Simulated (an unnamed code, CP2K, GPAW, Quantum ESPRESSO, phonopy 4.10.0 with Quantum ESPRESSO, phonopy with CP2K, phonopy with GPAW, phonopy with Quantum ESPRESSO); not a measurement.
**SnPb2 (Fm-3m): zone-centre modes from displaced atoms**

Wanted: relaxed cell and Γ modes of SnPb2 (Fm-3m), from more than one program.

Calculated with Quantum ESPRESSO 7.5; DFT LDA, scalar-relativistic, plane waves, JTH PAW pseudopotentials (first level).

The structure was built from a prototype and need not be the compound's stable phase.

### 1. Set-up

The structure is cubic, space group Fm-3m (No. 225). Conventional cell: a = 7.516 Å, b = 7.516 Å, c = 7.516 Å, α = 90.00°, β = 90.00°, γ = 90.00°. Sn has 8 Pb at 3.25 Å nearest. Nearest to Pb lie 4 Sn at 3.25 Å. Farther neighbours are not listed.

As a file:

```cif
data_structure
_symmetry_space_group_name_H-M 'P 1'
_symmetry_Int_Tables_number 1
_cell_length_a 5.3144
_cell_length_b 5.3144
_cell_length_c 5.3144
_cell_angle_alpha 60.000
_cell_angle_beta 60.000
_cell_angle_gamma 60.000
_cell_volume 106.13
loop_
_atom_site_label
_atom_site_type_symbol
_atom_site_fract_x
_atom_site_fract_y
_atom_site_fract_z
_atom_site_occupancy
Sn1 Sn 0.00000 0.00000 0.00000 1
Pb2 Pb 0.25000 0.25000 0.25000 1
Pb3 Pb 0.75000 0.75000 0.75000 1
```

### 2. A first look

A cheap run with smearing and empty bands tells whether the crystal has a gap, which sets the smearing width and the k meshes later on.

This step: DFT LDA, scalar-relativistic, plane waves, PAW; PAW set soft_1 (unnamed code).

input.yaml reads:

```yaml
crystal:
  lattice:
    - [0.0, 3.75786, 3.75786]
    - [3.75786, 0.0, 3.75786]
    - [3.75786, 3.75786, 0.0]
  atoms:
    - { symbol: Sn, position: [0.0, 0.0, 0.0] }
    - { symbol: Pb, position: [0.25, 0.25, 0.25] }
    - { symbol: Pb, position: [0.75, 0.75, 0.75] }
kpoints:
  mp_grid: { grid: [4, 4, 4] }
hamiltonian:
  xc: lda
  pseudopotentials: { kind: paw, paw: { folder: soft_1 }, xc_functional: pbe }
scf:
  occupations: { method: gaussian, width: 0.1 }
output:
  forces: true
  stress: true
  eigenvalues: true
```

The run is started by

```
$ dft run input.yaml --threads 4 --pin off --max-ram 9216MiB --backend cpu --events-out ev --progress --plain --runs-dir out
```

Numbers of over 12 decimals in the logs are rounded to 6 here.

Log:

```text
Engine: dft, aarch64-unknown-linux-gnu
Pseudopotentials: kind: paw
Pseudopotential: Sn, paw, valence charge 14, recommended cutoff 420 eV (normal), soft_1/Sn.paw
Pseudopotential: Pb, paw, valence charge 14, recommended cutoff 420 eV (normal), soft_1/Pb.paw
Functional definition: SPW92
  exchange = slater_x
  correlation = pw_c
Crystal: 3 atoms, lattice volume = 106.133 Å³
Basis set: ecut = 420 eV, 2085 PW (Γ)
Bands: 26, of which v1, the nominal top of the filled ones, is band 21 counted from 1 (20 counted from 0)
Symmetry: 48 space group operations
Space group: Fm-3m (ITA 225), of the structure as read, at distance tolerance 4.7e-5 Å
k-points: 8 of 64
Non-local potential: Sn, projectors of the file, l = 0: 2, l = 1: 2, l = 2: 2, l = 3: 1
Non-local potential: Pb, projectors of the file, l = 0: 2, l = 1: 2, l = 2: 2, l = 3: 1
[...]
E_smearing   = -0.018084  (= −TS)
  E_closure    = -0.000000  (closes the sum)
  Σ components = -29087.311227   (vs F -29087.311227, Δ=0.00e0)
--- Forces (eV/Å), atoms counted from 1 ---
  atom   1  Sn    -0.00000000    -0.00000000     0.00000000
  atom   2  Pb     0.00000000     0.00000000     0.00000000
  atom   3  Pb     0.00000000    -0.00000000    -0.00000000
  max |Σ_I F_I| component: 1.11e-16 eV/Å
--- Stress (GPa, compression-positive) ---
       -2.497319      -0.000000       0.000000
       -0.000000      -2.497319      -0.000000
       -0.000000       0.000000      -2.497319
  P = ⅓ Tr σ = -2.4973 GPa (-24.973 kbar)
--- Band table (eV; the first three rows and the last of 8) ---
  k-point 0: bands = [... 17 lower, 4.1895, 7.4187, 7.4187, 7.4187, 7.7485, 7.7485, 7.7485, 11.3951, ... 1 higher]
  k-point 1: bands = [... 17 lower, 3.1448, 6.7158, 6.7158, 6.9942, 8.3371, 8.3371, 10.1264, 11.3911, ... 1 higher]
  k-point 2: bands = [... 17 lower, 2.5332, 6.4413, 6.4413, 7.2901, 8.2398, 8.2398, 11.1292, 12.5827, ... 1 higher]
  k-point 7: bands = [... 17 lower, 0.7631, 4.6052, 7.1953, 7.1953, 8.7508, 10.6893, 11.9766, 12.2478, ... 1 higher]
[key lines of the parts left out:]
SCF converged after 7 iterations
Free energy (F): -29087.311227 eV
Fermi energy:    8.161098 eV
```

The job ended after 0.62 s (4 threads of Arm Neoverse V1, shared host; peak memory 0.34 GiB).

Worked out from the results:

| Quantity | Value |
| --- | --- |
| pressure | -2.497 GPa |
| volume per atom | 35.38 Å³ |
| gap on the k-mesh | 0 eV |

No gap opens on this mesh, so smearing is kept; the start stands at -2.5 GPa.

### 3. Relaxing the cell, Quantum ESPRESSO LDA

A level has its own equilibrium cell, which is sought here; levels that aren't relaxed below take the first one's cell. Plane waves with JTH PAW potentials: the basis doesn't move with the atoms and converges with the cutoff.

This step: DFT LDA, scalar-relativistic, plane waves, JTH PAW pseudopotentials (Quantum ESPRESSO 7.5).

relax.py reads:

```python
import os
import numpy as np
from ase.io import read, write
from ase.calculators.espresso import Espresso, EspressoProfile
from ase.constraints import FixSymmetry
from ase.optimize import BFGS
from ase.filters import FrechetCellFilter

def calculator(label):
    return Espresso(profile=EspressoProfile(command='mpirun -n 4 pw.x -nk 4', pseudo_dir=os.path.abspath('pseudo')), directory=label,
                    pseudopotentials={'Sn': 'Sn.upf', 'Pb': 'Pb.upf'}, kpts=(10, 10, 10),
                    input_data=dict(ecutwfc=54.0, ecutrho=270.0, occupations='smearing', smearing='fd', degauss=0.00735, conv_thr=1e-10,
                                    mixing_beta=0.7, electron_maxstep=200, tprnfor=True, tstress=True))

atoms = read('POSCAR')
atoms.set_constraint(FixSymmetry(atoms, symprec=1e-3))
atoms.calc = calculator('relax')
opt = BFGS(FrechetCellFilter(atoms), trajectory='relax.traj')
if not opt.run(fmax=0.002, steps=80):
    raise RuntimeError('relaxation not converged')
print('cell', atoms.cell.cellpar().round(4), 'volume per atom', round(atoms.get_volume() / len(atoms), 4))
```

POSCAR reads:

```
Sn Pb
 1.0000000000000000
     0.0000000000000000    3.7578600000000000    3.7578600000000000
     3.7578600000000000    0.0000000000000000    3.7578600000000000
     3.7578600000000000    3.7578600000000000    0.0000000000000000
 Sn  Pb 
   1   2
Direct
  0.0000000000000000  0.0000000000000000 -0.0000000000000000
  0.2500000000000000  0.2500000000000000  0.2500000000000000
  0.7499999999999999  0.7499999999999999  0.7499999999999999
```

The run is started by

```
$ python relax.py
```

Log:

```text
[clock times left out]
Step          Energy          fmax
BFGS:    0   -28950.234947        0.798384
BFGS:    1   -28950.257830        0.716785
BFGS:    2   -28950.325107        0.131056
BFGS:    3   -28950.331837        0.014369
BFGS:    4   -28950.331531        0.000177
cell [ 5.1442  5.1442  5.1442 60.     60.     60.    ] volume per atom 32.0869
```

Step by step:

```csv
step,energy less that of the first step (eV),volume (Å³)
1,0.0000,106.13
2,-0.0229,104.93
3,-0.0902,94.93
4,-0.0969,96.41
5,-0.0966,96.26
```

```csv
"conventional cell, symmetrised",before,after,change
a (Å),7.516,7.275,-3.2 %
b (Å),7.516,7.275,-3.2 %
c (Å),7.516,7.275,-3.2 %
volume (Å³/atom),35.38,32.09,-9.3 %
```

Final coordinates:

```xyz
3
Lattice="0.0000 3.6375 3.6375 3.6375 0.0000 3.6375 3.6375 3.6375 0.0000" Properties=species:S:1:pos:R:3 pbc="T T T"
Sn    0.0000    0.0000    0.0000
Pb    1.8188    1.8188    1.8188
Pb    5.4563    5.4563    5.4563
```

Worked out from the results:

```yaml
volume_per_atom: 32.09 Å³
```

The cutoff is raised for this step, since the stress converges more slowly than the forces and a low one would shrink the cell.

### 4. Displaced cells, Quantum ESPRESSO LDA (own cell)

At the zone centre all cells move alike, so single atoms of the unit cell are moved, by 0.01 Å along the few directions that symmetry leaves unlike.

forces.py reads:

```python
import os
import numpy as np
from ase.io import read, write
from ase.calculators.espresso import Espresso, EspressoProfile
from glob import glob

def calculator(label):
    return Espresso(profile=EspressoProfile(command='mpirun -n 4 pw.x -nk 4', pseudo_dir=os.path.abspath('pseudo')), directory=label,
                    pseudopotentials={'Sn': 'Sn.upf', 'Pb': 'Pb.upf'}, kpts=(10, 10, 10),
                    input_data=dict(ecutwfc=40.0, ecutrho=200.0, occupations='smearing', smearing='fd', degauss=0.00735, conv_thr=1e-10,
                                    mixing_beta=0.7, electron_maxstep=200, tprnfor=True, tstress=False))

forces = []
for name in sorted(glob('POSCAR-*')):
    atoms = read(name, format='vasp')
    atoms.calc = calculator(name.replace('POSCAR', 'disp'))
    forces.append(atoms.get_forces())
    print(name, 'energy', round(atoms.get_potential_energy(), 6), 'eV  largest force', round(float(abs(forces[-1]).max()), 5), 'eV/A', flush=True)
np.save('forces.npy', np.array(forces))
```

POSCAR reads:

```
Sn Pb
 1.0000000000000000
     0.0000000000000000    3.6375272000000010    3.6375272000000005
     3.6375272000000010    0.0000000000000000    3.6375272000000001
     3.6375272000000010    3.6375272000000010    0.0000000000000000
 Sn  Pb 
   1   2
Direct
  0.0000000000000000  0.0000000000000000 -0.0000000000000000
  0.2499999999999999  0.2499999999999999  0.2500000000000001
  0.7500000000000000  0.7500000000000000  0.7500000000000000
```

displace.py reads:

```python
import phonopy
from phonopy.interface.calculator import read_crystal_structure, write_supercells_with_displacements

cell, info = read_crystal_structure('POSCAR', interface_mode='vasp')
ph = phonopy.Phonopy(cell, supercell_matrix=[1, 1, 1], primitive_matrix='P')
ph.generate_displacements(distance=0.01)
write_supercells_with_displacements('vasp', ph.supercell, ph.supercells_with_displacements)
ph.save('phonopy_disp.yaml')
print(len(ph.supercells_with_displacements), 'displaced supercells of', len(ph.supercell), 'atoms')
```

The run is started by

```
$ python displace.py
$ python forces.py
```

Log:

```text
POSCAR-001 energy -28950.271823 eV  largest force 0.02663 eV/A
POSCAR-002 energy -28950.271888 eV  largest force 0.01737 eV/A
```

The largest force components lie between 0.017 and 0.027 eV/Å. The forces are taken at 40 Ry, well under the cutoff of the relaxation, so they carry a larger basis error.

### 5. Force constants by phonopy, Quantum ESPRESSO LDA (own cell)

Forces over shifts give the constants, symmetry fills in the rest, and the drift of the forces is removed so that the acoustic modes vanish at Γ.

phonons.py reads:

```python
import numpy as np
import phonopy

ph = phonopy.load('phonopy_disp.yaml', produce_fc=False, is_nac=False)
f = np.load('forces.npy')
ph.forces = f - f.mean(axis=1, keepdims=True)
ph.produce_force_constants()
ph.symmetrize_force_constants()
ph.run_qpoints([[0, 0, 0]])
print('THz', np.round(ph.qpoints.frequencies[0], 3))
ph.set_irreps([0, 0, 0], degeneracy_tolerance=0.05)
ph.show_irreps()
```

The run is started by

```
$ python phonons.py
```

Log:

```text
THz [0.    0.    0.    1.892 1.892 1.892 3.157 3.157 3.157]

-------------------------------
  Irreducible representations
-------------------------------
q-point: [0. 0. 0.]
Point group: m-3m
Point group at q-point: m-3m

Original rotation matrices:

     1         2         3         4         5         6
 --------  --------  --------  --------  --------  --------
  1  0  0  -1  0  0   1  1  1  -1 -1 -1   0  1  0   0 -1  0
  0  1  0   0 -1  0   0  0 -1   0  0  1   1  0  0  -1  0  0
  0  0  1   0  0 -1  -1  0  0   1  0  0  -1 -1 -1   1  1  1

     7         8         9        10        11        12
 --------  --------  --------  --------  --------  --------
  0  0 -1   0  0  1  -1 -1 -1   1  1  1   0 -1  0   0  1  0
  1  1  1  -1 -1 -1   0  0  1   0  0 -1  -1  0  0   1  0  0
  0 -1  0   0  1  0   0  1  0   0 -1  0   0  0 -1   0  0  1

    13        14        15        16        17        18
 --------  --------  --------  --------  --------  --------
  0  0  1   0  0 -1  -1  0  0   1  0  0   0  0  1   0  0 -1
 -1 -1 -1   1  1  1   0 -1  0   0  1  0   1  0  0  -1  0  0
  1  0  0  -1  0  0   1  1  1  -1 -1 -1   0  1  0   0 -1  0

    19        20        21        22        23        24
 --------  --------  --------  --------  --------  --------
 -1  0  0   1  0  0  -1 -1 -1   1  1  1   0 -1  0   0  1  0
  1  1  1  -1 -1 -1   0  1  0   0 -1  0   0  0 -1   0  0  1
  0  0 -1   0  0  1   1  0  0  -1  0  0   1  1  1  -1 -1 -1

    25        26        27        28        29        30
 --------  --------  --------  --------  --------  --------
  0  1  0   0 -1  0   0  0 -1   0  0  1   1  0  0  -1  0  0
 -1 -1 -1   1  1  1   0 -1  0   0  1  0   0  0  1   0  0 -1
  0  0  1   0  0 -1  -1  0  0   1  0  0  -1 -1 -1   1  1  1

    31        32        33        34        35        36
 --------  --------  --------  --------  --------  --------
  1  1  1  -1 -1 -1   0  1  0   0 -1  0   0  0 -1   0  0  1
[...]
37        38        39        40        41        42
 --------  --------  --------  --------  --------  --------
[...]
43        44        45        46        47        48
 --------  --------  --------  --------  --------  --------
[...]
Transformation matrix:

 0.000  0.500  0.500
 0.500  0.000  0.500
 0.500  0.500  0.000

Rotation matrices after transformation matrix:

     E         i        C4        S4       C4^2       sgh
 --------  --------  --------  --------  --------  --------
[...]
C4        S4       C4^2       sgh       C2        sgd
 --------  --------  --------  --------  --------  --------
[...]
C4^2       sgh       C2        sgd       C3        S6
 --------  --------  --------  --------  --------  --------
[...]
C2        sgd       C3        S6        C4        S4
 --------  --------  --------  --------  --------  --------
[...]
C3        S6        C2        sgd       C3        S6
 --------  --------  --------  --------  --------  --------
[...]
C4        S4        C3        S6        C4        S4
 --------  --------  --------  --------  --------  --------
[...]
0  1  0   0 -1  0   0  0  1   0  0 -1   0  0  1   0  0 -1
  1  0  0  -1  0  0   1  0  0  -1  0  0   0 -1  0   0  1  0

    C3        S6        C2        sgd       C3        S6
 --------  --------  --------  --------  --------  --------
  0 -1  0   0  1  0  -1  0  0   1  0  0   0 -1  0   0  1  0
  0  0  1   0  0 -1   0  0  1   0  0 -1   0  0 -1   0  0  1
 -1  0  0   1  0  0   0  1  0   0 -1  0   1  0  0  -1  0  0

    C2        sgd       C3        S6        C4        S4
 --------  --------  --------  --------  --------  --------
 -1  0  0   1  0  0   0  1  0   0 -1  0   1  0  0  -1  0  0
  0  0 -1   0  0  1   0  0 -1   0  0  1   0  0 -1   0  0  1
  0 -1  0   0  1  0  -1  0  0   1  0  0   0  1  0   0 -1  0

Character table:

  1 (  -0.000): T1u
    ( 3,   0.0) ( 3, 180.0) ( 1,   0.0) ( 1, 180.0) ( 1, 180.0) ( 1,   0.0)
    ( 1,   0.0) ( 1, 180.0) ( 1, 180.0) ( 1,   0.0) ( 1, 180.0) ( 1,   0.0)
    ( 1, 180.0) ( 1,   0.0) ( 1, 180.0) ( 1,   0.0) ( 0,   0.0) ( 0,   0.0)
    ( 1, 180.0) ( 1,   0.0) ( 0,   0.0) ( 0,   0.0) ( 1,   0.0) ( 1, 180.0)
    ( 0,   0.0) ( 0,   0.0) ( 1, 180.0) ( 1,   0.0) ( 0,   0.0) ( 0,   0.0)
    ( 1,   0.0) ( 1, 180.0) ( 0,   0.0) ( 0,   0.0) ( 1,   0.0) ( 1, 180.0)
    ( 0,   0.0) ( 0,   0.0) ( 1, 180.0) ( 1,   0.0) ( 0,   0.0) ( 0,   0.0)
    ( 1, 180.0) ( 1,   0.0) ( 0,   0.0) ( 0,   0.0) ( 1,   0.0) ( 1, 180.0)

  4 (   1.892): T2g
    ( 3,   0.0) ( 3,   0.0) ( 1, 180.0) ( 1, 180.0) ( 1, 180.0) ( 1, 180.0)
    ( 1, 180.0) ( 1, 180.0) ( 1, 180.0) ( 1, 180.0) ( 1,   0.0) ( 1,   0.0)
    ( 1, 180.0) ( 1, 180.0) ( 1,   0.0) ( 1,   0.0) ( 0,   0.0) ( 0,   0.0)
    ( 1,   0.0) ( 1,   0.0) ( 0,   0.0) ( 0,   0.0) ( 1, 180.0) ( 1, 180.0)
    ( 0,   0.0) ( 0,   0.0) ( 1,   0.0) ( 1,   0.0) ( 0,   0.0) ( 0,   0.0)
    ( 1, 180.0) ( 1, 180.0) ( 0,   0.0) ( 0,   0.0) ( 1, 180.0) ( 1, 180.0)
    ( 0,   0.0) ( 0,   0.0) ( 1,   0.0) ( 1,   0.0) ( 0,   0.0) ( 0,   0.0)
    ( 1,   0.0) ( 1,   0.0) ( 0,   0.0) ( 0,   0.0) ( 1, 180.0) ( 1, 180.0)

  7 (   3.157): T1u
    ( 3,   0.0) ( 3, 180.0) ( 1,   0.0) ( 1, 180.0) ( 1, 180.0) ( 1,   0.0)
    ( 1,   0.0) ( 1, 180.0) ( 1, 180.0) ( 1,   0.0) ( 1, 180.0) ( 1,   0.0)
    ( 1, 180.0) ( 1,   0.0) ( 1, 180.0) ( 1,   0.0) ( 0,   0.0) ( 0,   0.0)
    ( 1, 180.0) ( 1,   0.0) ( 0,   0.0) ( 0,   0.0) ( 1,   0.0) ( 1, 180.0)
    ( 0,   0.0) ( 0,   0.0) ( 1, 180.0) ( 1,   0.0) ( 0,   0.0) ( 0,   0.0)
    ( 1,   0.0) ( 1, 180.0) ( 0,   0.0) ( 0,   0.0) ( 1,   0.0) ( 1, 180.0)
    ( 0,   0.0) ( 0,   0.0) ( 1, 180.0) ( 1,   0.0) ( 0,   0.0) ( 0,   0.0)
    ( 1, 180.0) ( 1,   0.0) ( 0,   0.0) ( 0,   0.0) ( 1,   0.0) ( 1, 180.0)
```

Worked out from the results:

```
highest optical zone-centre mode (no LO-TO term) : 105.3 cm⁻¹
lowest optical zone-centre mode                  : 63.11 cm⁻¹
```

No LO-TO term; unit eigenvectors of the mass-weighted matrix. Modes at Γ, with each element's share of the kinetic energy:

```csv
mode,frequency (cm⁻¹),symmetry,Sn %,Pb %
1,0.0,T1u,22,78
2,0.0,T1u,22,78
3,0.0,T1u,22,78
4,63.1,T2g,0,100
5,63.1,T2g,0,100
6,63.1,T2g,0,100
7,105.3,T1u,78,22
8,105.3,T1u,78,22
9,105.3,T1u,78,22
```

Displacements in mode 4 (63.1 cm⁻¹), the largest set to 1:
```
Sn1  0.00  0.00  0.00
Pb2  0.12  1.00  0.10
Pb3 -0.12 -1.00 -0.10
```

Displacements in mode 7 (105.3 cm⁻¹), the largest set to 1:
```
Sn1  0.00  0.00  1.00
Pb2  0.00  0.00 -0.29
Pb3  0.00  0.00 -0.29
```

The lowest optical mode at Γ lies at 63 cm⁻¹.

### 6. Displaced cells, CP2K LDA DZVP-MOLOPT-SR-GTH

Gaussian orbitals (DZVP-MOLOPT-SR-GTH) carry the states and a plane-wave grid the density; both limit the forces.

This step: DFT LDA, Gaussian and plane waves, DZVP-MOLOPT-SR-GTH basis, GTH pseudopotentials (CP2K 2026.2).

forces.py reads:

```python
import os
import numpy as np
from ase.io import read, write
from ase.units import Rydberg
from ase.calculators.cp2k import CP2K
from glob import glob

INP = '''&FORCE_EVAL
 &DFT
  &XC
   &XC_FUNCTIONAL PADE
   &END
  &END
  &MGRID
   REL_CUTOFF 60
  &END
  &QS
   EPS_DEFAULT 1E-12
  &END
  &KPOINTS
   SCHEME MONKHORST-PACK 10 10 10
   GAMMA_CENTERED T
  &END
  &SCF
   EPS_SCF 2E-8
   SCF_GUESS ATOMIC
   ADDED_MOS 8
   &DIAGONALIZATION
   &END
   &MIXING
    METHOD BROYDEN_MIXING
    ALPHA 0.2
    NBUFFER 10
   &END
   &SMEAR
    METHOD FERMI_DIRAC
    ELECTRONIC_TEMPERATURE 1160
   &END
  &END
 &END
&END'''

def calculator(label):
    return CP2K(command='mpirun -n 4 cp2k.psmp -s', label=label, xc=None, basis_set='DZVP-MOLOPT-SR-GTH', basis_set_file='BASIS_MOLOPT',
                potential_file='GTH_POTENTIALS', pseudo_potential='GTH-PADE', cutoff=800 * Rydberg, max_scf=200,
                stress_tensor=False, print_level='MEDIUM', inp=INP)

forces = []
for name in sorted(glob('POSCAR-*')):
    atoms = read(name, format='vasp')
    atoms.calc = calculator(name.replace('POSCAR', 'disp'))
    forces.append(atoms.get_forces())
    print(name, 'energy', round(atoms.get_potential_energy(), 6), 'eV  largest force', round(float(abs(forces[-1]).max()), 5), 'eV/A', flush=True)
    atoms.calc.close()
np.save('forces.npy', np.array(forces))
```

POSCAR is that of step 4.

displace.py is that of step 4.

The run is started by

```
$ python displace.py
$ python forces.py
```

Log:

```text
POSCAR-001 energy -295.318573 eV  largest force 0.02363 eV/A
POSCAR-002 energy -295.31863 eV  largest force 0.01548 eV/A
```

Hardware: 4 MPI ranks.

Numbers from this step:

```
net force left over, by displaced cell : 0, 0 eV/Å
```

The largest force components lie between 0.015 and 0.024 eV/Å.

[end of part 1 of 2]

[Host names and launcher messages were left out of these logs when they were recorded.]

[Logs are printed without paths, hosts, clocks, repeated set-up lines and the standing remarks that a program may print on its own settings, such as how far it seeks lower states.]

[Hosts, paths, dates, database ids (printed as entryN), source tags and the programs' standing remarks are cut or masked in the printed files.]
